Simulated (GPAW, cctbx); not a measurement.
## Reading charge transfer from structure factors

(SrO)1(LiCl)1, P4/mmm (no. 123), a = 3.5508 Å, b = 3.5508 Å, c = 5.9848 Å, α = 90.00°, β = 90.00°, γ = 90.00°.

```
atom  mult.    x    y    z
 Sr1      1    0    0    0
 Cl1      1    0    0  1/2
  O1      1  1/2  1/2    0
 Li1      1  1/2  1/2  1/2
```

The cell is a (SrO)1(LiCl)1 superlattice along [001] of the rock-salt type, started at the mean lattice constant and relaxed freely, with no substrate.

Absolute values of the static structure factors of the conventional cell from DFT (PBE, GPAW) against free spherical atoms, in electrons:

```
hkl  d (Å)  free atoms  crystal
001  5.985       24.69    25.15
100  3.551       37.98    37.74
101  3.054       14.07    13.59
002  2.992       52.44    53.26
110  2.511       49.40    49.86
111  2.315       21.38    21.61
102  2.288       33.69    33.55
003  1.995       20.35    20.52
112  1.923       44.11    44.17
200  1.775       42.41    42.35
```

**Question.** Which way does charge move, and which reflections show it best?

Project each element's phase sum on the total phase. |F| rises if density moves to atoms that scatter in phase and falls if it moves to atoms that scatter against it; the rule is for low angles, since changes of shape take over beyond. Where all elements are in phase the terms compete, and the compactness of the donor's and the acceptor's density matters too.

| hkl | Sr in phase | Cl in phase | O in phase | Li in phase | change (e) | (%) |
| --- | --- | --- | --- | --- | --- | --- |
| 001 | +1.0 | -1.0 | +1.0 | -1.0 | +0.46 | +1.9 |
| 100 | +1.0 | +1.0 | -1.0 | -1.0 | -0.24 | -0.6 |
| 101 | +1.0 | -1.0 | -1.0 | +1.0 | -0.48 | -3.4 |
| 002 | +1.0 | +1.0 | +1.0 | +1.0 | +0.82 | +1.6 |
| 110 | +1.0 | +1.0 | +1.0 | +1.0 | +0.46 | +0.9 |
| 111 | +1.0 | -1.0 | +1.0 | -1.0 | +0.23 | +1.1 |
| 102 | +1.0 | +1.0 | -1.0 | -1.0 | -0.15 | -0.4 |
| 003 | +1.0 | -1.0 | +1.0 | -1.0 | +0.17 | +0.8 |

Low-angle reflections that set elements apart and change by more than 0.05 e: 001, 100, 101, 111, 102 and 003. The signs fit a gain of density on Cl and O and a loss on Sr and Li. The best witness is 101, -3.4 %, where O enters with -1.0. The real-space density agrees: Voronoi charges Sr +0.24, Cl -0.04, O -0.50, Li +0.29 e. The shortest bond, Sr–O, has Δρ = +0.03 e/Å³ at its midpoint, which with the charge transfer marks a mainly ionic contact.

Measured cost of the runs behind these results (SrLiClO), on shared hosts:

| program | run | level | atoms | k-mesh | cutoff | hardware | wall time |
| --- | --- | --- | --- | --- | --- | --- | --- |
| GPAW | relaxation | PBE | 4 | 6×6×5 | 900 eV | 4 MPI ranks of Arm Neoverse V2 | 90 s |
| GPAW | SCF and density | PBE | 4 | 7×7×4 | 550 eV | 4 MPI ranks of Arm Neoverse V2 | 7 s |
| cctbx | structure factors | – | – | – | – | 1 thread of Arm Neoverse V2 | 0.34 s |

Each time is that of one step. Some steps read the files of earlier runs, which need not all be listed here.

[Outputs are excerpts: Python notices, other lines and further rows are left out; steps that failed or that the build refused (PBEsol, TPSS) are not shown.]

[Logs are printed without paths, hosts, clocks, repeated set-up lines and the standing remarks that a program may print on its own settings, such as how far it seeks lower states.]
